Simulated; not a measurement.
**MnCl2 (1T sheet): Hubbard U and Hund's J by constrained RPA**

How strongly is the local Coulomb interaction screened in MnCl2 (1T sheet)?

Calculated with an electronic-structure code; non-magnetic LDA, then constrained RPA, plane waves, PAW.

## Step 1: The structure

The cell holds 3 atoms: 1 Mn and 2 Cl. Cell: a = 3.245 Å, b = 3.245 Å, c = 29.876 Å, α = 90.0°, β = 90.0°, γ = 120.0°. Vacuum lies along c.

The structure was relaxed with LDA. The structure was generated from a model, not taken from a measurement. At the settings of the band run the largest force is still 0.05 eV/Å. The runs that relaxed it are not among those shown. The program's search for lower electronic states was switched off, so nothing shows that the state found is the lowest. The default PAW set here is soft_2. Its files were made with PBE. The Coulomb interaction is cut off across the vacuum.

## Step 2: LDA bands and orbital weights

This step: DFT, LDA, plane waves, PAW.

input.yaml reads:

```yaml
crystal:
  lattice:
    - [0.0, 2.29430317, 2.29430317]
    - [2.29430317, -2.29430317, 0.0]
    - [17.24906183, 17.24906183, -17.24906183]
  atoms:
    - { symbol: Mn, position: [0.0, 0.0, 0.3186163725] }
    - { symbol: Cl, position: [0.3333333333, 0.6666666667, 0.3613355455] }
    - { symbol: Cl, position: [0.6666666667, 0.3333333333, 0.2758971995] }
  periodic: [true, true, false]
kpoints:
  mp_grid: { grid: [12, 12, 1] }
  band_path:
    path:
      - [0.0, 0.0, 0.0]
      - [0.5, 0.0, 0.0]
      - [0.33333333, 0.33333333, 0.0]
      - [0.0, 0.0, 0.0]
    npoints: 10
hamiltonian:
  xc: lda
scf:
  occupations: { method: gaussian, width: 0.08 }
  n_extra_bands: 19
  max_iter: 150
  lower_state_search: "off"
output:
  eigenvalues: true
  forces: true
  stress: true
  fatbands: true
  write_density: true
  write_potential: true
  elf: true
  volumetric_format: npy
```

Launch:

```
> dft run input.yaml --threads 4 --pin off --max-ram 14745MiB --backend cpu --events-out ev --progress --plain --runs-dir out
```

Numbers of over 12 decimals in the logs are rounded to 6 here.

Log:

```text
scf.n_extra_bands = 19 over 15 filled bands (N_el = 29.0): the run solves 34 bands
Engine: dft, aarch64-unknown-linux-gnu
Pseudopotentials: kind: paw
Pseudopotential: Mn, paw, valence charge 15, recommended cutoff 420 eV (normal), Mn.paw
Pseudopotential: Cl, paw, valence charge 7, recommended cutoff 420 eV (normal), Cl.paw
Functional definition: SPW92
  exchange = slater_x
  correlation = pw_c
Crystal: 3 atoms, lattice volume = 272.388 Å³
Basis set: ecut = 420 eV, 5415 PW (Γ)
Bands: 34, of which v1, the nominal top of the filled ones, is band 15 counted from 1 (14 counted from 0)
Symmetry: 12 space group operations
Space group: P-3m1 (ITA 164), of the structure as read, at distance tolerance 6.5e-5 Å
k-points: 19 of 144
Non-local potential: Mn, projectors of the file, l = 0: 3, l = 1: 2, l = 2: 3, l = 3: 1
Non-local potential: Cl, projectors of the file, l = 0: 2, l = 1: 2, l = 2: 2
PAW form: soft (Blöchl's): semilocal exchange-correlation on the pseudo side does not see the compensation charge
PAW frozen core: Mn, regenerated for the run's functional, and the local potential with it (the file was generated under x = pbe(κ = 0.804, μ = 0.219515), c = pbe(β = 0.066725))
PAW frozen core: Cl, regenerated for the run's functional, and the local potential with it (the file was generated under x = pbe(κ = 0.804, μ = 0.219515), c = pbe(β = 0.066725))
PAW one-centre angular grid: Mn, 590 points (default); XC on 64 Gauss nodes
PAW one-centre angular grid: Cl, 110 points (default); XC on 64 Gauss nodes
Initial density: superposition of atomic densities (neutral atoms: chi_scale 0, normalization atom), corrected by the library's trained network
Initial wavefunctions: pseudopotential atomic-orbital guess
Functional: x = slater, c = lda
SCF iter   1: F=—  HF=-5930.804761 eV  |F-HF|=—  |Δ(HF+E_count)|=         —  Δρ=1.13e-2  dr2=1.27e-1  ethr=1.77e-3  ⟨swp⟩=10.5  Hψ=4793  notcnv=0  defer=170
preconditioner: auto → LDOS  [metal: Δε(μ)=0.013 eV  Ē_g=14.431 eV  σ=0.080 eV  W_gap=0.09  n_scr=16 (ndim 8)  ℏωp=10.3 eV  f_vac=0.793  D(μ)=8.25/eV (n_scr^D=64)  β→1.0]
SCF iter   2: F=—  HF=-5930.918270 eV  |F-HF|=—  |Δ(HF+E_count)|=   1.14e-1  Δρ=2.73e-2  dr2=5.69e-1  ethr=4.38e-4  ⟨swp⟩=2.9  Hψ=1266  notcnv=0  defer=256  recentre
SCF iter   3: F=—  HF=-5930.776143 eV  |F-HF|=—  |Δ(HF+E_count)|=   1.42e-1  Δρ=4.80e-3  dr2=1.83e-2  ethr=4.38e-4  ⟨swp⟩=3.0  Hψ=917  notcnv=0  defer=256
SCF iter   4: F=—  HF=-5930.771156 eV  |F-HF|=—  |Δ(HF+E_count)|=   4.99e-3  Δρ=3.49e-4  dr2=1.99e-4  ethr=6.30e-5  ⟨swp⟩=2.1  Hψ=832  notcnv=0  defer=257
SCF iter   5: F=—  HF=-5930.771354 eV  |F-HF|=—  |Δ(HF+E_count)|=   1.98e-4  Δρ=1.28e-4  dr2=2.22e-5  ethr=6.87e-7  ⟨swp⟩=3.0  Hψ=913  notcnv=0  defer=259
SCF iter   6: F=—  HF=-5930.771249 eV  |F-HF|=—  |Δ(HF+E_count)|=   1.05e-4  Δρ=2.98e-5  dr2=1.20e-6  ethr=7.67e-8  ⟨swp⟩=3.6  Hψ=983  notcnv=0  defer=266
SCF iter   7: F=—  HF=-5930.771250 eV  |F-HF|=—  |Δ(HF+E_count)|=   1.11e-6  Δρ=1.50e-5  dr2=7.87e-7  ethr=4.12e-9  ⟨swp⟩=3.1  Hψ=787  notcnv=0  defer=266
SCF iter   8: F=—  HF=-5930.771250 eV  |F-HF|=—  |Δ(HF+E_count)|=   3.00e-7  Δρ=9.51e-6  dr2=2.50e-7  ethr=2.71e-9  ⟨swp⟩=2.1  Hψ=542  notcnv=0  defer=266
SCF iter   9: F=-5930.771250 eV  HF=-5930.771250 eV  |F-HF|=3.40e-8  |Δ(HF+E_count)|=   3.13e-8  Δρ=3.85e-6  dr2=4.60e-8  ethr=3.45e-10  ⟨swp⟩=29.4  Hψ=7646  notcnv=0
SCF 1 converged in 9 iterations: F = -5930.771250 eV  dr2 = 4.60e-8
  greatest PAW one-centre occupation: 1.001 electrons in one spin orbital (limit 2), on the Mn atom at site 0 (counted from 0), in its partial waves of l = 1
NSCF: frozen V_eff on 31 k-points
WARN: The output density's exchange-correlation potential varies sharply where the density is thin. Do not read a vacuum level from v_tot or v_xc, or from such a field of the output density. On a cell that repeats whose density bears no net charge and no dipole along the vacuum's axis use v_es (v_loc + v_h of the components); under efield.dipole_correction with no amplitude use v_es + v_field, which holds any externa [...]
SCF converged after 9 iterations
Free energy (F): -5930.771250 eV
Harris-Foulkes:  -5930.771250 eV  (|F-HF|=3.40e-8)
Internal energy: -5930.735257 eV  (E = F + TS)
E sigma→0 (E₀):  -5930.753254 eV
Entropy (-TS):   -0.035994 eV (-11.998 meV/atom)
Fermi energy:    -4.584544 eV
--- Per-component energies (eV) ---
  E_band       = -715.527208
  E_kinetic    = 635.598660
  E_local      = -55340.796357  (includes V_loc(G=0)·N_el)
  E_nonlocal   = 308.884479
  E_hartree    = 27184.509793
  E_xc         = -326.118457
  E_vxc        = -390.023027  (∫ρ·V_xc dr)
  E_paw        = -2494.619155  (= ΣΔE_a)
  E_vpaw       = -298.234182  (= ΣTr[D̂ρ^β])
  E_aug_tail   = 0.000187  (compensation charges beyond the density's cutoff)
  E_ewald      = 24101.040656
  E_core_change = 0.764937  (= ΣΔE_core)
  E_smearing   = -0.035994  (= −TS)
  E_closure    = 0.000000  (closes the sum)
  Σ components = -5930.771250   (vs F -5930.771250, Δ=0.00e0)
--- Forces (eV/Å), atoms counted from 1 ---
  atom   1  Mn     0.00000000     0.00000000     0.00000000
  atom   2  Cl     0.02890041     0.02890041    -0.02890041
  atom   3  Cl    -0.02890041    -0.02890041     0.02890041
  max |Σ_I F_I| component: 6.94e-18 eV/Å
--- 2D stress c σ (N/m, compression-positive) ---
       -0.030060       0.015030      -0.015030
        0.015030      -0.030060      -0.015030
       -0.015030      -0.015030      -0.030060
  P = ½ c Tr σ = -0.0451 N/m
--- Band table (eV; the first three rows and the last of 19) ---
  k-point 0: bands = [... 11 lower, -7.8959, -5.5714, -5.5714, -5.0804, -3.2618, -3.2618, -0.9161 (-0.9163°), -0.4414 (-0.4441°), ... 15 higher]
  k-point 1: bands = [... 11 lower, -8.0641, -5.5246, -5.4131, -5.0055, -3.4692, -3.3157, -0.7209 (-0.7211°), -0.3133 (-0.3159°), ... 15 higher]
  k-point 2: bands = [... 11 lower, -8.4318, -5.5608, -5.0919, -4.8136, -3.7696, -3.4186, -0.2403 (-0.2406°), 0.0439 (0.0419°), ... 15 higher]
  k-point 18: bands = [... 11 lower, -9.7576, -5.1584, -4.6381, -4.6381, -3.5108, -3.5108, 1.7787, 2.6568, ... 15 higher]
  ° read free of the cell's end (the report's vacuum.weakly_bound_levels)
  °? not known for the slab's own: over its row's bound_up_to_ev there, or no deeper under its free states than its continued_xc_part_ev in size
```

Elapsed: 7.3 s, on 4 threads of Arm Neoverse V1, shared host; peak memory 0.62 GiB.

The column dr2 measures how far the density is from self-consistency, as an energy; F and HF (Harris–Foulkes) agree once it is small.

The electronic bands at the labelled points (eV, zero at the Fermi level):

| point | band 12 | band 13 | band 14 | band 15 | band 16 | band 17 | band 18 | band 19 |
| --- | --- | --- | --- | --- | --- | --- | --- | --- |
| Γ | -3.31 | -0.99 | -0.99 | -0.50 | 1.32 | 1.32 | 3.67 | 4.14 |
| halfway | -4.05 | -1.11 | -0.24 | -0.06 | 0.82 | 1.13 | 4.88 | 5.18 |
| M | -4.75 | -1.40 | -0.07 | 0.06 | 1.32 | 1.67 | 4.93 | 5.15 |
| halfway | -5.07 | -0.91 | -0.06 | -0.02 | 0.99 | 1.50 | 5.68 | 6.18 |
| K | -5.17 | -0.57 | -0.05 | -0.05 | 1.07 | 1.07 | 6.36 | 7.24 |
| halfway | -4.10 | -0.73 | -0.47 | 0.05 | 0.76 | 1.10 | 5.38 | 5.40 |
| Γ | -3.31 | -0.99 | -0.99 | -0.50 | 1.32 | 1.32 | 3.67 | 4.14 |

Of the projections kept (Mn 3d, Cl 3p), the largest for each band there; the rest of the weight can lie on other orbitals:

| point | band 12 | band 13 | band 14 | band 15 | band 16 | band 17 | band 18 | band 19 |
| --- | --- | --- | --- | --- | --- | --- | --- | --- |
| Γ | Cl 3p 0.99 | Mn 3d 0.97 | Mn 3d 0.97 | Mn 3d 0.84 | Mn 3d 0.61 | Mn 3d 0.61 | Cl 3p 0.03 | - |
| M | Cl 3p 0.98 | Mn 3d 0.87 | Mn 3d 0.99 | Mn 3d 0.93 | Mn 3d 0.66 | Mn 3d 0.70 | Cl 3p 0.09 | Cl 3p 0.01 |
| K | Cl 3p 0.80 | Mn 3d 0.95 | Mn 3d 0.89 | Mn 3d 0.89 | Mn 3d 0.71 | Mn 3d 0.71 | Cl 3p 0.09 | Mn 3d 0.03 |
| Γ | Cl 3p 0.99 | Mn 3d 0.97 | Mn 3d 0.97 | Mn 3d 0.84 | Mn 3d 0.61 | Mn 3d 0.61 | Cl 3p 0.03 | - |

Valence density in the ca plane at fractional y = 0.000, with atoms of Mn within 0.2 Å of it. It is the smooth field of the valence electrons, not physical close to the nuclei.

Ten steps, logarithmic in the rise over the least value, from '0' (0 e/Å³) to '9' (22 e/Å³), each cell a mean:
```
00000000000000000000114897310000000000000000
00000000000000000000112454211000000000000000
00000000000000000001222111222100000000000000
00000000000000000012222111222100000000000000
00000000000000000011222111222100000000000000
00000000000000000001122232221100000000000000
00000000000000000000113675311000000000000000
00000000000000000000125998410000000000000000
```
Columns run along c (16.0 Å, from fractional 0.03 to 0.57 of the cell), rows up along a (3.2 Å). Atoms in or near the plane, at fractional coordinates: Mn at (0.32, 0.00).

ELF in the ca plane at fractional y = 0.000, with atoms of Mn within 0.2 Å of it. It is the smooth field of the valence electrons, not physical close to the nuclei.

Ten even steps from '0' (0.00) to '9' (0.86), each cell a mean:
```
00000000000000000000124796311000000000000000
00000000000000000023431342233210000000000000
00000000000000001357774112577642100000000000
00000000000000002578886213788864100000000000
00000000000000002468885213688763100000000000
00000000000000000235652221356531000000000000
00000000000000000001222564222100000000000000
00000000000000000000125998421000000000000000
```
Columns run along c (16.0 Å, from fractional 0.03 to 0.57 of the cell), rows up along a (3.2 Å). Atoms in or near the plane, at fractional coordinates: Mn at (0.32, 0.00).

## Step 3: Constrained RPA: Mn t2g, bands v3 to v1, 6×6×1 mesh, medium accuracy

Constrained RPA screens the interaction with every transition except those inside the target bands, which a later many-body model would treat itself.

This step: constrained RPA on LDA, plane waves, PAW.

input.yaml, the sections that differ from step 2:

```yaml
kpoints:
  mp_grid: { grid: [12, 12, 1] }
output:
  crpa:
    kmesh: [6, 6, 1]
    target_bands: [v3, v1]
    projections: [{ species: Mn, l: d, shell: 3, orbitals: [dxz, dyz, dxy] }]
  local_orbitals:
    kmesh: [12, 12, 1]
    orbitals: [{ species: Mn, l: d, shell: 3, orbitals: [dxz, dyz, dxy] }]
    window: { bands: [v3, v1] }
    seedname: lo
# crystal, hamiltonian, scf: as in step 2
```

Log:

```text
[...]
Crystal: 3 atoms, lattice volume = 272.388 Å³
Basis set: ecut = 420 eV, 5415 PW (Γ)
Bands: 34, of which v1, the nominal top of the filled ones, is band 15 counted from 1 (14 counted from 0)
Symmetry: 12 space group operations
[...]
k-points: 19 of 144
[...]
SCF iter   1: F=—  HF=-5930.804644 eV  |F-HF|=—  |Δ(HF+E_count)|=         —  Δρ=1.13e-2  dr2=1.27e-1  ethr=1.77e-3  ⟨swp⟩=10.5  Hψ=4793  notcnv=0  defer=170
[...]
SCF iter   9: F=-5930.771250 eV  HF=-5930.771250 eV  |F-HF|=3.63e-8  |Δ(HF+E_count)|=   3.16e-8  Δρ=3.95e-6  dr2=4.81e-8  ethr=3.45e-10  ⟨swp⟩=19.4  Hψ=5278  notcnv=0
SCF 1 converged in 9 iterations: F = -5930.771250 eV  dr2 = 4.81e-8
[...]
NSCF: frozen V_eff on 22 k-points
[...]
cRPA screening: q 1/36
cRPA screening: q 2/36
cRPA screening: q 8/36 (q-point 3)
cRPA screening: q 14/36 (q-point 4)
cRPA screening: q 17/36 (q-point 8)
cRPA screening: q 23/36 (q-point 9)
cRPA screening: q 35/36 (q-point 15)
SCF converged after 9 iterations
Free energy (F): -5930.771250 eV
[...]
Internal energy: -5930.735257 eV  (E = F + TS)
E sigma→0 (E₀):  -5930.753254 eV
Entropy (-TS):   -0.035994 eV (-11.998 meV/atom)
Fermi energy:    -4.584543 eV
[...]
--- Band table (eV; the first three rows and the last of 19) ---
  k-point 0: bands = [... 11 lower, -7.8959, -5.5714, -5.5714, -5.0803, -3.2618, -3.2618, -0.9161, -0.4414, ... 15 higher]
  k-point 1: bands = [... 11 lower, -8.0641, -5.5246, -5.4131, -5.0055, -3.4692, -3.3157, -0.7209, -0.3133, ... 15 higher]
  k-point 2: bands = [... 11 lower, -8.4318, -5.5608, -5.0919, -4.8136, -3.7696, -3.4186, -0.2403, 0.0439, ... 15 higher]
  k-point 18: bands = [... 11 lower, -9.7576, -5.1584, -4.6381, -4.6381, -3.5108, -3.5108, 1.7787, 2.6568, ... 15 higher]
  the weakly bound empty levels are not read free of the cell's end (no_gap_told)
--- cRPA (band scheme, projected local orbitals): target bands 13..15 (1-based), 3 Wannier function(s), 6×6×1 mesh, 30 bands' worth read of 35 solved, ecut_chi 136.0 eV, v(q+G=0) probe_charge, pair densities all_electron ---
  χ-basis size per q: N_G = 939..1011
  window electrons = 5.0000, filled by tetrahedron_uncorrected; constrained ε̄⁻¹(q = 0, 0) head = 0.556614; min gauge Gram eig = 0.8042
  Kanamori averages over each shell's own Wannier functions (sites counted from 0, functions from 1):
    Site 0, 3D, 3 of 5 d orbitals (Wannier functions 1, 2, 3; wannier90's mr 2, 3, 5):
      screened: U = 2.9613 eV, U' = 2.0959 eV, J = 0.4072 eV
      screened, to within: U = 4.8e-3 eV, U' = 4.8e-3 eV, J = 8.0e-4 eV
      bare: V = 17.3605 eV, V' = 16.1083 eV, J = 0.6067 eV
  Hermiticity witness max|P − P†| over intra, direct and exchange elements: 8.88e-15 eV (screened), 2.23e-17 eV (bare)
  Reality witness max|Im| over intra, direct and exchange elements: 2.01e-16 eV (screened), 3.55e-17 eV (bare)
```

The job ended after 1.7 min (4 threads; peak memory 1.5 GiB).

Numbers from this step:

```yaml
u: 2.961 eV
u_prime_inter_orbital: 2.096 eV
j: 0.4072 eV
bare_v: 17.36 eV
bare_j: 0.6067 eV
stated_bound_on_u: 0.004701 eV
u_over_bare_v: 0.1706
electrons_in_the_window: 5.000
head_of_the_constrained_inverse_dielectric_matrix: 0.5566
least_eigenvalue_of_the_projection_s_overlap: 0.8042
target_functions: 3
bands_in_the_sums: 30
r_m_s_miss_of_the_model_bands: 4.16e-4 eV
width_of_the_target_bands: 1.466 eV
weight_of_the_projected_orbitals_in_the_window: 0.9044
```

On the Mn t2g shell, screening brings the on-site interaction from 17.4 eV down to U = 2.96 eV.

Kanamori averages over each shell's functions. Crpa shells, by row:

| site | element | shell | orbitals | U (eV) | U' (eV) | J (eV) | bare V (eV) | bare V' (eV) | bare J (eV) | bound on U (eV) |
| --- | --- | --- | --- | --- | --- | --- | --- | --- | --- | --- |
| 1 | Mn | 3D | 3 | 2.961 | 2.096 | 0.4072 | 17.36 | 16.11 | 0.6067 | 0.004701 |

Density-density elements U_iijj, eV. U matrix, by row:

| orbital | Mn1 dxz | Mn1 dyz | Mn1 dxy |
| --- | --- | --- | --- |
| Mn1 dxz | 2.961 | 2.096 | 2.096 |
| Mn1 dyz | 2.096 | 2.961 | 2.096 |
| Mn1 dxy | 2.096 | 2.096 | 2.961 |

Exchange elements U_ijji, eV. J matrix, by row:

| orbital | Mn1 dxz | Mn1 dyz | Mn1 dxy |
| --- | --- | --- | --- |
| Mn1 dxz | - | 0.407 | 0.407 |
| Mn1 dyz | 0.407 | - | 0.407 |
| Mn1 dxy | 0.407 | 0.407 | - |

Projected local orbitals of the target window. The electronic bands at the labelled points (eV, zero at the Fermi level; # counts the bands kept):

| point | #1 | #2 | #3 |
| --- | --- | --- | --- |
| Γ | -0.99 | -0.99 | -0.50 |
| halfway | -1.11 | -0.24 | -0.06 |
| M | -1.40 | -0.07 | 0.06 |
| halfway | -0.91 | -0.06 | -0.02 |
| K | -0.57 | -0.05 | -0.05 |
| halfway | -0.73 | -0.47 | 0.05 |
| Γ | -0.99 | -0.99 | -0.50 |

The same for Kohn-Sham, solved directly:

| point | #1 | #2 | #3 |
| --- | --- | --- | --- |
| Γ | -0.99 | -0.99 | -0.50 |
| M | -1.40 | -0.07 | 0.06 |
| K | -0.57 | -0.05 | -0.05 |
| Γ | -0.99 | -0.99 | -0.50 |

The first set of electronic bands as a text plot (rows in eV):

```
    0.0 |           ***************               ****
    0.0 |         **               ***************    ***
   -0.1 |             ************** ****  **
   -0.1 |       **  **
   -0.2 |                                    **          **
   -0.3 |     **  **                           ***
   -0.3 |                                                  **
   -0.4 |   **  **                                **
   -0.5 | **                                        **       ***
   -0.5 |*                                                      *
   -0.6 |     **                        *****         ***
   -0.6 |                             **     *****
   -0.7 |                            *            ****   **
   -0.8 |   **                      *                 *****
   -0.8 |                                                  **
   -0.9 |                          *
   -0.9 | ******                                             ***
   -1.0 |*      **                                              *
   -1.1 |                         *
   -1.1 |         **
   -1.2 |           **          **
   -1.2 |             **
   -1.3 |                      *
   -1.4 |               *******
         Γ                   M           K                      Γ
```

Onsite levels, by row:

| orbital | level less Fermi level (eV) |
| --- | --- |
| Mn1 dxz | -0.4186 |
| Mn1 dyz | -0.4186 |
| Mn1 dxy | -0.4186 |

Largest distinct elements between sites. Hoppings, by row:

| from | to | cell | distance (Å) | t (eV) |
| --- | --- | --- | --- | --- |
| Mn1 dxz | Mn1 dxz | 1 1 0 | 3.245 | -0.2602 |
| Mn1 dyz | Mn1 dyz | 1 1 0 | 3.245 | 0.07 |
| Mn1 dyz | Mn1 dxy | -1 -1 0 | 3.245 | -0.0692 |
| Mn1 dxz | Mn1 dxz | 2 2 0 | 6.489 | -0.0666 |
| Mn1 dxz | Mn1 dyz | -2 -1 0 | 5.62 | -0.0196 |
| Mn1 dxz | Mn1 dxy | 0 -1 0 | 3.245 | -0.0143 |
| Mn1 dxz | Mn1 dxz | 3 3 0 | 9.734 | -0.009 |
| Mn1 dyz | Mn1 dxz | 2 2 0 | 6.489 | 0.0062 |
| Mn1 dxy | Mn1 dxz | 3 2 0 | 8.584 | -0.0059 |
| Mn1 dxy | Mn1 dxy | 0 4 0 | 12.98 | -0.0048 |
| Mn1 dxy | Mn1 dyz | -2 -2 0 | 6.489 | 0.0044 |
| Mn1 dxy | Mn1 dxy | 1 -1 0 | 5.62 | 0.0033 |

[end of part 1 of 3]

[Paths, hosts, dates, memory and timing lines, banners, echoed tables and standing remarks are left out of the program output.]

[Logs are printed without paths, hosts, clocks, repeated set-up lines and the standing remarks that a program may print on its own settings, such as how far it seeks lower states.]

[Runs of the session that timed out or met a known fault of the program may be left out.]

[Hosts, paths, dates, database ids (printed as entryN), source tags and the programs' standing remarks are cut or masked in the printed files.]
